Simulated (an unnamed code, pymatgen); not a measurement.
**What cell gives these lines?**

The list is the powder pattern of one crystalline phase, taken with neutrons of λ = 1.622 Å (absorption by B left out). It contains Hf, Mg and B.

The pattern is calculated, not measured: kinematic powder neutron diffraction, constant wavelength, bound coherent scattering lengths of natural elements, Lorentz factor 1/(sin² θ cos θ), nuclear scattering alone (pymatgen; no thermal factor). Listed are lines of intensity 0.5 or more between 5° and 80°.

2θ in degrees (relative intensity): 19.995 (3.5), 32.726 (18), 34.999 (22), 40.635 (35), 43.887 (100), 48.668 (28), 52.686 (26), 54.687 (1.1), 56.914 (1.0), 61.342 (12), 62.776 (8.3), 64.828 (16), 68.589 (30), 68.960 (49), 73.940 (47), 77.505 (0.7), 79.384 (1.3)

Q: What are the crystal system, the lattice parameters and the possible space groups?

A cell with hexagonal axes accounts for every line: 1/d² = 4(h² + hk + k²)/(3a²) + l²/c². Least squares over the listed lines gives 4/(3a²) = 0.045825 and 1/c² = 0.074846 Å⁻².

```
2θ (°)  1/d² obs  hkl  1/d² calc
19.995   0.04582  100    0.04583
32.726   0.12067  101    0.12067
34.999   0.13747  110    0.13748
40.635   0.18330  200    0.18330
43.887   0.21232  111    0.21232
48.668   0.25815  201    0.25815
52.686   0.29938  002    0.29938
54.687   0.32077  210    0.32078
56.914   0.34521  102    0.34521
61.342   0.39562  211    0.39562
62.776   0.41243  300    0.41243
64.828   0.43686  112    0.43686
68.589   0.48269  202    0.48268
68.960   0.48727  301    0.48727
73.940   0.54990  220    0.54990
77.505   0.59573  310    0.59573
79.384   0.62015  212    0.62016
```

Cell: a = 5.3941 Å, c = 3.6553 Å; volume 92.1 Å³.

In the true structure no condition holds for general hkl: the lattice is primitive. The space group sets no further condition on zones or rows. Absences alone leave P3, P-3, P312, P321, P3m1, P31m, P-31m, P-3m1, P6, P-6, P6/m, P622, P6mm, P-6m2, P-62m and P6/mmm; intensities must choose among them. The listed lines don't settle it: they also obey conditions that the true group lacks (for one, 00l: l=2n), since the lines that break them are weak, overlapped or out of range. Groups such as P6_3, P6_3/m and P6_322, each with conditions of its own, can't be excluded from this list.

The lines alone don't give the cell's content. In the model, 1 formula unit of HfMg3B2 fills the cell, 15.4 Å³ a site, density 4.92 g/cm³.

Structure used (HfMg3B2, P6/mmm (no. 191)):

```csv
site,atom,x,y,z
1a,Hf,0,0,0
3g,Mg,0,1/2,1/2
2c,B,2/3,1/3,0
```

A made-up structure: cell and coordinates come from a PBE relaxation of a made-up starting structure.

Measured cost of the runs behind these results (HfMg3B2), all on 4 threads of AMD EPYC 9R14 (Zen 4), shared host:

| program | run | level | atoms | k-mesh | cutoff | wall time |
| --- | --- | --- | --- | --- | --- | --- |
| pymatgen | neutron powder pattern | – | – | – | – | 1.1 s |
| unnamed code | cell relaxation | PBE | 6 | 6×6×7 | 420 eV | 6.5 s |

[Logs are printed without paths, hosts, clocks, repeated set-up lines and the standing remarks that a program may print on its own settings, such as how far it seeks lower states.]

[A formula made up here can match a known compound.]
